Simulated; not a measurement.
# Sr on Pd(111): change of the work function, part 2 of 4

How does one ordered layer of Sr (hcp site) change the work function of Pd(111), and what dipole does each adsorbate carry?

Plane-wave DFT, LDA, built-in PAW (the session's first sound run).

So far, work function, upper face (eV): step 2 (the clean slab) 5.63.

## 3. Adsorbate added

System of this step: Sr/Pd(111). The cell holds 17 atoms: 16 Pd and 1 Sr. Its edges and angles: a = 5.501 Å, b = 5.501 Å, c = 27.728 Å, α = 90.0°, β = 90.0°, γ = 60.0°. Vacuum lies along c.

The clean slab as it ended is repeated in the plane and the adsorbate is set on one face; the cell's size fixes the coverage, and the k-mesh shrinks with it to keep the sampling density about even. Adsorbate and upper layers relax, since the dipole depends on the height.

File input.yaml:

```yaml
crystal:
  lattice:
    - [5.5012907577, 0.0, 0.0]
    - [2.7506453788, 4.7642575497, 0.0]
    - [0.0, 0.0, 27.7280326967]
  atoms:
    - { symbol: Pd, position: [0.0, 0.0, 0.3245812676] }
    - { symbol: Pd, position: [0.1666666667, 0.1666666667, 0.4055784509] }
    - { symbol: Pd, position: [0.3333333333, 0.3333333333, 0.4838054269] }
    - { symbol: Pd, position: [0.0, 0.0, 0.5626510985] }
    - { symbol: Pd, position: [0.0, 0.5, 0.3245812676] }
    - { symbol: Pd, position: [0.1666666667, 0.6666666667, 0.4055784509] }
    - { symbol: Pd, position: [0.3333333333, 0.8333333333, 0.4838054269] }
    - { symbol: Pd, position: [0.0, 0.5, 0.5626510985] }
    - { symbol: Pd, position: [0.5, 0.0, 0.3245812676] }
    - { symbol: Pd, position: [0.6666666667, 0.1666666667, 0.4055784509] }
    - { symbol: Pd, position: [0.8333333333, 0.3333333333, 0.4838054269] }
    - { symbol: Pd, position: [0.5, 0.0, 0.5626510985] }
    - { symbol: Pd, position: [0.5, 0.5, 0.3245812676] }
    - { symbol: Pd, position: [0.6666666667, 0.6666666667, 0.4055784509] }
    - { symbol: Pd, position: [0.8333333333, 0.8333333333, 0.4838054269] }
    - { symbol: Pd, position: [0.5, 0.5, 0.5626510985] }
    - { symbol: Sr, position: [0.3333333333, 0.3333333333, 0.6754187324] }
kpoints:
  mp_grid: { grid: [6, 6, 1] }
hamiltonian:
  xc: lda
scf:
  occupations: { method: fermi_dirac, width: 0.1 }
  convergence: { dr2_threshold: 1.0e-08 }
efield:
  axis: 3
  dipole_correction: true
  ramp_position: 0.97
  ramp_width: 0.06
relax:
  f_tol: 0.02
  max_steps: 60
  constraints: [{ sites: [0, 1, 4, 5, 8, 9, 12, 13] }]
output:
  bader: true
  dos: { projected: true, e_range: [-8, 4] }
  write_potential: true
  write_density: true
  volumetric_format: npy
  elf: true
```

Started as:

```
$ dft run input.yaml --threads 4 --pin off --max-ram 6144MiB --backend cpu --events-out ev --progress --plain --runs-dir out
```

Numbers of over 12 decimals in the logs are rounded to 6 here.

The program printed:

```text
[...]
Crystal: 17 atoms, lattice volume = 726.740 Å³
Basis set: ecut = 420 eV, 14151 PW (Γ)
Bands: 179, of which v1, the nominal top of the filled ones, is band 149 counted from 1 (148 counted from 0)
Symmetry: 6 space group operations
[...]
k-points: 7 of 36 (time reversal used)
[...]
SCF iter   1: F=—  HF=-112953.546475 eV  |F-HF|=—  |Δ(HF+E_count)|=         —  Δρ=1.67e-2  dr2=1.70e1  ethr=1.77e-3  p=0.436 e·Å  D=1.09e-1 V/Å  ΔV_dip=-3.01 eV  dr2_dipole=7.59e-1  V_vac-E_F(+/−)=2.04/5.05 eV  ⟨swp⟩=9.1  Hψ=5963  notcnv=0  defer=22
[...]
SCF iter  14: F=-112952.999701 eV  HF=-112952.999701 eV  |F-HF|=1.06e-9  |Δ(HF+E_count)|=   2.53e-9  Δρ=4.80e-7  dr2=3.80e-9  ethr=3.36e-12  p=0.397 e·Å  D=9.90e-2 V/Å  ΔV_dip=-2.74 eV  dr2_dipole=3.94e-10  V_vac-E_F(+/−)=2.88/5.63 eV  ⟨swp⟩=16.0  Hψ=9440  notcnv=0
SCF 1 converged in 14 iterations: F = -112952.999701 eV  dr2 = 3.80e-9
[...]
relax step   1: F+E_penalty+E_count = -112952.99970133 eV  Δ(F+E_penalty+E_count) = +0.000e0 eV  max|allowed force component| = 1.925e0 eV/Å  Δτ_max = 0.0000 Å  (14 SCF iters, accepted)
[...]
iter 1 solved again at ethr=1.18e-4 eV; its pass at ethr=3.10e-3 eV (dr2=3.51e-1 eV) is discarded
[...]
SCF iter  12: F=-112953.446543 eV  HF=-112953.446543 eV  |F-HF|=6.18e-9  |Δ(HF+E_count)|=   5.89e-9  Δρ=6.01e-7  dr2=7.28e-9  ethr=3.36e-12  p=0.416 e·Å  D=1.04e-1 V/Å  ΔV_dip=-2.87 eV  dr2_dipole=1.71e-10  V_vac-E_F(+/−)=2.76/5.63 eV  ⟨swp⟩=15.4  Hψ=8940  notcnv=0
SCF 2 converged in 12 iterations: F = -112953.446543 eV  dr2 = 7.28e-9
[...]
relax step   2: F+E_penalty+E_count = -112953.44654265 eV  Δ(F+E_penalty+E_count) = -4.468e-1 eV  max|allowed force component| = 1.985e0 eV/Å  Δτ_max = 0.1949 Å  (12 SCF iters, accepted)
SCF iter   1: F=—  HF=-112953.883208 eV  |F-HF|=—  |Δ(HF+E_count)|=         —  Δρ=3.49e-3  dr2=4.24e-1  ethr=9.65e-4  p=0.416 e·Å  D=1.04e-1 V/Å  ΔV_dip=-2.87 eV  dr2_dipole=9.93e-3  V_vac-E_F(+/−)=2.77/5.64 eV  ⟨swp⟩=6.9  Hψ=3571  notcnv=0  defer=68
[...]
SCF iter  13: F=-112953.875553 eV  HF=-112953.875553 eV  |F-HF|=3.86e-9  |Δ(HF+E_count)|=   1.70e-9  Δρ=4.25e-7  dr2=3.96e-9  ethr=3.36e-12  p=0.440 e·Å  D=1.10e-1 V/Å  ΔV_dip=-3.04 eV  dr2_dipole=2.15e-10  V_vac-E_F(+/−)=2.59/5.63 eV  ⟨swp⟩=15.0  Hψ=8582  notcnv=0
SCF 3 converged in 13 iterations: F = -112953.875553 eV  dr2 = 3.96e-9
relax step   3: F+E_penalty+E_count = -112953.87555323 eV  Δ(F+E_penalty+E_count) = -4.290e-1 eV  max|allowed force component| = 1.779e0 eV/Å  Δτ_max = 0.1965 Å  (13 SCF iters, accepted)
[...]
relax step   4: F+E_penalty+E_count = -112954.19765875 eV  Δ(F+E_penalty+E_count) = -3.221e-1 eV  max|allowed force component| = 1.190e0 eV/Å  Δτ_max = 0.1958 Å  (13 SCF iters, accepted)
[...]
relax step   5: F+E_penalty+E_count = -112954.35533099 eV  Δ(F+E_penalty+E_count) = -1.577e-1 eV  max|allowed force component| = 6.330e-1 eV/Å  Δτ_max = 0.2000 Å  (14 SCF iters, accepted)
[...]
relax step   6: F+E_penalty+E_count = -112954.39038591 eV  Δ(F+E_penalty+E_count) = -3.505e-2 eV  max|allowed force component| = 1.075e-1 eV/Å  Δτ_max = 0.1172 Å  (13 SCF iters, accepted)
[...]
relax step   7: F+E_penalty+E_count = -112954.39242441 eV  Δ(F+E_penalty+E_count) = -2.038e-3 eV  max|allowed force component| = 3.581e-2 eV/Å  Δτ_max = 0.0362 Å  (11 SCF iters, accepted)
SCF iter   1: F=—  HF=-112954.391583 eV  |F-HF|=—  |Δ(HF+E_count)|=         —  Δρ=2.18e-4  dr2=1.84e-3  ethr=4.02e-6  p=0.495 e·Å  D=1.23e-1 V/Å  ΔV_dip=-3.41 eV  dr2_dipole=4.82e-4  V_vac-E_F(+/−)=2.22/5.63 eV  ⟨swp⟩=2.0  Hψ=2187  notcnv=0  defer=15
[...]
SCF iter   9: F=-112954.392563 eV  HF=-112954.392563 eV  |F-HF|=3.90e-9  |Δ(HF+E_count)|=   5.02e-9  Δρ=5.57e-7  dr2=4.69e-9  ethr=3.36e-12  p=0.495 e·Å  D=1.23e-1 V/Å  ΔV_dip=-3.42 eV  dr2_dipole=7.34e-13  V_vac-E_F(+/−)=2.21/5.63 eV  ⟨swp⟩=14.0  Hψ=9194  notcnv=0
SCF 8 converged in 9 iterations: F = -112954.392563 eV  dr2 = 4.69e-9
relax step   8: F+E_penalty+E_count = -112954.39256342 eV  Δ(F+E_penalty+E_count) = -1.390e-4 eV  max|allowed force component| = 2.376e-3 eV/Å  Δτ_max = 0.0053 Å  (9 SCF iters, accepted)
NSCF: frozen V_eff on 7 k-points
[...]
SCF converged after 9 iterations
Free energy (F): -112954.392563 eV
[...]
Internal energy: -112953.429083 eV  (E = F + TS)
E sigma→0 (E₀):  -112953.910823 eV
Entropy (-TS):   -0.963480 eV (-56.675 meV/atom)
Fermi energy:    4.350261 eV
Dipole field:    D = 0.123246 V/Å  (p = 0.494985 e·Å, saw-weighted, corrected)
Work function:   Φ+ = 2.2127 eV   Φ− = 5.6300 eV
[...]
--- Forces (eV/Å), atoms counted from 1 ---
  atom   1  Pd    -0.00000000    -0.00000000     0.32529421
  atom   2  Pd     0.01624556     0.00937938    -0.35407172
  atom   3  Pd    -0.00000000     0.00000000     0.00023389
  atom   4  Pd     0.00000000     0.00000000    -0.00100946
  atom   5  Pd     0.00095882    -0.00055357     0.33079301
  atom   6  Pd     0.00000000    -0.01875875    -0.35407172
  atom   7  Pd    -0.00061211     0.00035340     0.00034340
  atom   8  Pd     0.00071329    -0.00041182     0.00116355
  atom   9  Pd    -0.00000000     0.00110715     0.33079301
  atom  10  Pd    -0.01624556     0.00937938    -0.35407172
  atom  11  Pd     0.00000000    -0.00070680     0.00034340
  atom  12  Pd    -0.00000000     0.00082363     0.00116355
  atom  13  Pd    -0.00095882    -0.00055357     0.33079301
  atom  14  Pd     0.00000000    -0.00000000    -0.25660431
  atom  15  Pd     0.00061211     0.00035340     0.00034340
  atom  16  Pd    -0.00071329    -0.00041182     0.00116355
  atom  17  Sr     0.00000000     0.00000000    -0.00237554
  max |Σ_I F_I| component: 2.24e-4 eV/Å
--- Band table (eV; the first three rows and the last of 7) ---
  k-point 0: bands = [... 145 lower, 4.4415, 4.5280, 4.5766, 4.5766, 4.6865, 4.6894, 4.6894, 4.9536, ... 26 higher]
  k-point 1: bands = [... 145 lower, 4.3314, 4.3370, 4.3935, 4.4261, 4.4966, 4.5063, 4.5115, 4.8170, ... 26 higher]
  k-point 2: bands = [... 145 lower, 4.0225, 4.1061, 4.2575, 4.2738, 4.2923, 4.3549, 4.4936, 4.4945, ... 26 higher]
  k-point 6: bands = [... 145 lower, 4.0746, 4.0784, 4.1089, 4.1191, 4.1277, 4.1350, 4.1526, 4.1605, ... 26 higher]
--- Relaxed structure (8 steps of the walk, 8 accepted, 0 SCFs on fresh bases) ---
  F+E_penalty+E_count = -112954.39256342 eV   max|allowed force component| = 2.376e-3 eV/Å
  atoms:
    - { symbol: Pd, position: [1.3061447348317426e-17, 1.3061447348317426e-17, 0.3245812676] }
    - { symbol: Pd, position: [0.166667, 0.166667, 0.405578] }
    - { symbol: Pd, position: [0.333333, 0.333333, 0.484332] }
    - { symbol: Pd, position: [1.1425056436836605e-17, 1.3061447348317424e-17, 0.567716] }
    - { symbol: Pd, position: [-5.551115123125783e-17, 0.5, 0.3245812676] }
    - { symbol: Pd, position: [0.166667, 0.666667, 0.405578] }
    - { symbol: Pd, position: [0.329928, 0.835036, 0.484389] }
    - { symbol: Pd, position: [-0.00718284, 0.503591, 0.563247] }
    - { symbol: Pd, position: [0.5, 1.3061447348317426e-17, 0.3245812676] }
    - { symbol: Pd, position: [0.666667, 0.166667, 0.405578] }
    - { symbol: Pd, position: [0.835036, 0.329928, 0.484389] }
    - { symbol: Pd, position: [0.503591, -0.00718284, 0.563247] }
    - { symbol: Pd, position: [0.5, 0.500000, 0.3245812676] }
    - { symbol: Pd, position: [0.666667, 0.666667, 0.405578] }
    - { symbol: Pd, position: [0.835036, 0.835036, 0.484389] }
    - { symbol: Pd, position: [0.503591, 0.503591, 0.563247] }
    - { symbol: Sr, position: [0.333333, 0.333333, 0.643232] }
--- Bader charges: 17 sites ---
  site symbol  charge [e]  shift [e]
     0     Pd     -0.0339     0.0000
     1     Pd      0.0311     0.0000
     2     Pd      0.0153     0.0000
     3     Pd     -0.2603     0.0000
     4     Pd     -0.0329     0.0000
     5     Pd      0.0311     0.0000
     6     Pd      0.0144     0.0000
     7     Pd     -0.2826     0.0001
     8     Pd     -0.0329     0.0000
     9     Pd      0.0311     0.0000
    10     Pd      0.0144     0.0000
    11     Pd     -0.2826     0.0001
    12     Pd     -0.0328     0.0000
    13     Pd      0.0310     0.0000
    14     Pd      0.0144     0.0000
    15     Pd     -0.2826     0.0001
    16     Sr      1.0575     0.0001
  estimated error of the sums over rays = 3.5e-4 e
```

It took 5.1 min on 4 threads of Arm Neoverse V1, shared host; peak memory 3 GiB.

Relaxation path:

| step | energy less that of the first step (eV) | largest force component (eV/Å) |
| --- | --- | --- |
| 1 | 0.0000 | 1.9255 |
| 2 | -0.4468 | 1.9849 |
| 3 | -0.8759 | 1.7791 |
| 4 | -1.1980 | 1.1900 |
| 5 | -1.3556 | 0.6330 |
| 6 | -1.3907 | 0.1075 |
| 7 | -1.3927 | 0.0358 |
| 8 | -1.3929 | 0.0024 |

The run keeps the 6 symmetry operations that it works with, so distortions that break them were not tested.

The atoms that moved most (Å):

| atom | dx | dy | dz | length |
| --- | --- | --- | --- | --- |
| Sr17 | 0.000 | 0.000 | -0.892 | 0.892 |
| Pd4 | 0.000 | 0.000 | 0.140 | 0.140 |
| Pd16 | 0.030 | 0.017 | 0.017 | 0.038 |
| Pd8 | -0.030 | 0.017 | 0.017 | 0.038 |
| Pd12 | 0.000 | -0.034 | 0.017 | 0.038 |
| Pd11 | 0.000 | -0.016 | 0.016 | 0.023 |
| Pd7 | -0.014 | 0.008 | 0.016 | 0.023 |
| Pd15 | 0.014 | 0.008 | 0.016 | 0.023 |

This step gave:

| Property | Result |
| --- | --- |
| energy at zero smearing | -112953.9108 eV |
| work function, upper face | 2.213 eV |
| work function, lower face | 5.630 eV |
| dipole along the normal | 0.4950 e·Å |
| step between the vacuum levels | -3.417 eV |

Running mean over 2.246 Å of the planar mean; the ramp of the sawtooth is left out. Table of electron's electrostatic potential energy less the Fermi level by z:

z (Å), electron's electrostatic potential energy less the Fermi level (eV) and a bar from the least value:
```
        4       5.63 ##############################
        5       5.63 ##############################
        6       5.58 ##############################
        7       4.77 ############################
        8      -2.83 #############
        9      -8.06 ##
       10      -8.30 #
       11      -8.43 #
       12      -8.97 
       13      -8.75 
       14      -8.63 #
       15      -8.59 #
       16      -8.17 ##
       17      -4.20 ##########
       18      -2.38 ##############
       19      -0.52 #################
       20       1.72 ######################
       21       2.10 #######################
       22       2.19 #######################
       23       2.21 #######################
       24       2.21 #######################
```

The density of states has structure finer than the step of the table below, so its rows give means over 0.5 eV, whole bins alone (the curve runs from -8 to 1.98 eV). Peaks (eV: height): -2.68: 57.0, -2.62: 50.1, -2.44: 48.5, -2.38: 57.9, -1.65: 50.6, -0.39: 54.7, -0.21: 64.2.

The density of states by energy, zero at the Fermi level; means over each step:

| energy (eV) | density of states (states/eV a cell) |
| --- | --- |
| -7.5 | 0 |
| -7.0 | 0.247 |
| -6.5 | 1.000 |
| -6.0 | 1.23 |
| -5.5 | 3.18 |
| -5.0 | 20.8 |
| -4.5 | 30.0 |
| -4.0 | 26.9 |
| -3.5 | 20.7 |
| -3.0 | 30.0 |
| -2.5 | 41.6 |
| -2.0 | 30.8 |
| -1.5 | 29.7 |
| -1.0 | 35.3 |
| -0.5 | 29.9 |
| 0.0 | 31.0 |
| 0.5 | 6.36 |
| 1.0 | 7.35 |
| 1.5 | 5.17 |

Projected DOS per atom over height of the atomic layer and energy from the Fermi level. Layers: Pd4 Pd4 Pd4 Pd4 Sr from below.

Values in states/eV, 22 rows by 5 columns, each cell a mean:
```
0.03 0.03 0.04 0.05 0.08
0.08 0.06 0.06 0.06 0.17
0.09 0.09 0.11 0.11 0.36
0.34 0.28 0.25 0.18 0.46
2.03 2.34 2.19 1.30 0.38
2.09 1.75 1.65 1.61 0.26
2.71 1.59 1.79 2.23 0.35
2.03 1.39 1.69 1.94 0.34
2.15 1.36 1.27 2.03 0.36
2.60 1.76 1.66 2.54 0.30
2.25 2.60 2.51 2.91 0.21
1.28 1.37 1.45 1.52 0.10
1.50 1.57 1.32 1.46 0.04
1.47 1.72 1.37 1.60 0.05
0.81 2.36 2.61 1.43 0.16
0.29 1.41 1.68 0.61 0.19
0.03 0.10 0.11 0.07 0.13
0.01 0.02 0.02 0.01 0.05
0.00 0.00 0.00 0.01 0.04
0.00 0.00 0.00 0.00 0.02
0.00 0.00 0.00 0.00 0.00
0.00 0.00 0.00 0.00 0.00
```
Columns: height of the atomic layer (Å) from 9 to 17.8; rows upwards: energy from the Fermi level (eV) from -7.96 to 1.95.

Electrostatic potential energy in the ca plane at fractional y = 0.330, with atoms of Pd and Sr within 0.2 Å of it. With pseudopotentials it is smooth inside the atoms' cores, unlike the true potential.

Ten even steps from '0' (-49 eV) to '9' (8 eV), each cell a mean:
```
88999988998522589988999999999999999999999999
99999999997200169999999999999999999999999999
99999999997100169999999999999999999999999999
99999999998411379999999999999999999999999999
77899877899755799877899999999999999999999999
56899755799999999866799999999999999999999999
56799755799999999866799888889999999999999999
77899877899755799988898743578999999999999999
99999999998300379999997300058999999999999999
99999999997100169999997000048999999999999999
99999999997200269999997100058999999999999999
88999988898633589988998521378999999999999999
66899866799887899877899877789999999999999999
55799754799999999865799998999999999999999999
66899866799877899876899999999999999999999999
```
Columns run along c (16.0 Å, from fractional 0.32 to 0.89 of the cell; values clipped at the 3rd and 97th percentile), rows up along a (5.5 Å). Atoms in or near the plane, at fractional coordinates: Pd at (0.48, 0.33), Pd at (0.48, 0.84), Sr at (0.64, 0.33).

Valence density in the ca plane at fractional y = 0.330, with atoms of Pd and Sr within 0.2 Å of it. It is the smooth field of the valence electrons, not physical close to the nuclei.

Ten steps, logarithmic in the rise over the least value, from '0' (0 e/Å³) to '9' (13 e/Å³), each cell a mean:
```
33222233223577632233211000000000000000000000
22111122224799852222211000000000000000000000
22111122224899852222211000000000000000000000
22211222223688742222211000000000000000000000
44322344322455422344321000000000000000000000
55322455422223222355421100000000000000000000
55422455422233222355421122110000000000000000
44322344322456432334322345421000000000000000
22211222223799742222223566642000000000000000
22111122224899852222223665652000000000000000
22111222224799852222223566642000000000000000
33222233323577632233222456531000000000000000
44322355422344322344322233210000000000000000
55422456432222222355421111000000000000000000
54322355422344322345321000000000000000000000
```
Columns run along c (16.0 Å, from fractional 0.32 to 0.89 of the cell), rows up along a (5.5 Å). Atoms in or near the plane, at fractional coordinates: Pd at (0.48, 0.33), Pd at (0.48, 0.84), Sr at (0.64, 0.33).

ELF in the ca plane at fractional y = 0.330, with atoms of Pd and Sr within 0.2 Å of it. It is the smooth field of the valence electrons, not physical close to the nuclei.

Ten even steps from '0' (0.00) to '9' (0.84), each cell a mean:
```
22222222222456522222222221101111100000000000
22211222223554542222222221111111000000000000
22211122223644542222222221111111000000000000
22211222222555532222222221111111100000000000
33222233222344322233222210000111110000000000
44322345322222222344322100000011111000000000
44322345322222222344332134421011221000000000
33222233222344322223321599972111221100000000
22211222223555532222213987995111222100000000
22211122223644542222215941796211222100000000
22211222223555632222214975895111222100000000
22222222222455422222222799983111222100000000
43222344322233222233321267741011221100000000
44322345422222222344332111100011211000000000
43222244322233222234322210000111110000000000
```
Columns run along c (16.0 Å, from fractional 0.32 to 0.89 of the cell), rows up along a (5.5 Å). Atoms in or near the plane, at fractional coordinates: Pd at (0.48, 0.33), Pd at (0.48, 0.84), Sr at (0.64, 0.33).

The relaxation took 8 steps and lowered the energy by 1.4 eV; the largest force on the free atoms ends at 0.0024 eV/Å.

By hand: a sheet of dipoles makes a step −p/(ε₀A) in the electron's potential. With e/ε₀ = 180.95 V·Å, p = 0.4950 e·Å and A = 26.21 Å², that is −180.95 × (0.4950) / 26.21 = -3.417 eV, and the two vacuum levels of the run differ by -3.417 eV.

The covered face has 2.21 eV, -3.42 eV against the clean one; the bare back face has moved by -0.02 eV, a measure of how thin the slab is.

## 4. Work function against coverage

This step: plane-wave DFT, LDA, built-in PAW; work function against coverage.

The runs are now put side by side.

Numbers from this step:

```
work function of the clean face     : 5.628 eV
largest change of the work function : -3.416 eV
```

Table of work function of the covered face by coverage:

| coverage (adsorbates/nm²) | work function of the covered face (eV) |
| --- | --- |
| 0.00 | 5.63 |
| 3.82 | 2.21 |

The dipole per adsorbate comes from the change of the cell's dipole. Coverage, by row:

| coverage (1/nm²) | coverage (ML) | work function (eV) | change (eV) | dipole per adsorbate, positive end outwards (debye) | mean height of the added atoms over the highest substrate atom (Å) |
| --- | --- | --- | --- | --- | --- |
| 3.815 | 0.25 | 2.213 | -3.416 | 2.363 | 2.094 |

(Part 2 of 4 ends here.)

[Logs are printed without paths, hosts, clocks, repeated set-up lines and the standing remarks that a program may print on its own settings, such as how far it seeks lower states.]

[Hosts, paths, dates, database ids (printed as entryN), source tags and the programs' standing remarks are cut or masked in the printed files.]

[Maps of the electrostatic potential energy from the program leave out the sawtooth potential of an applied field or a dipole correction, so their vacuum need not be flat; planar profiles and work functions include it.]

[The density of states shown here was stored with 400 of the rows of the run's finer table, so its peaks can read low, often by over a quarter, or be missed, and its means over a window can be off by a tenth or more.]
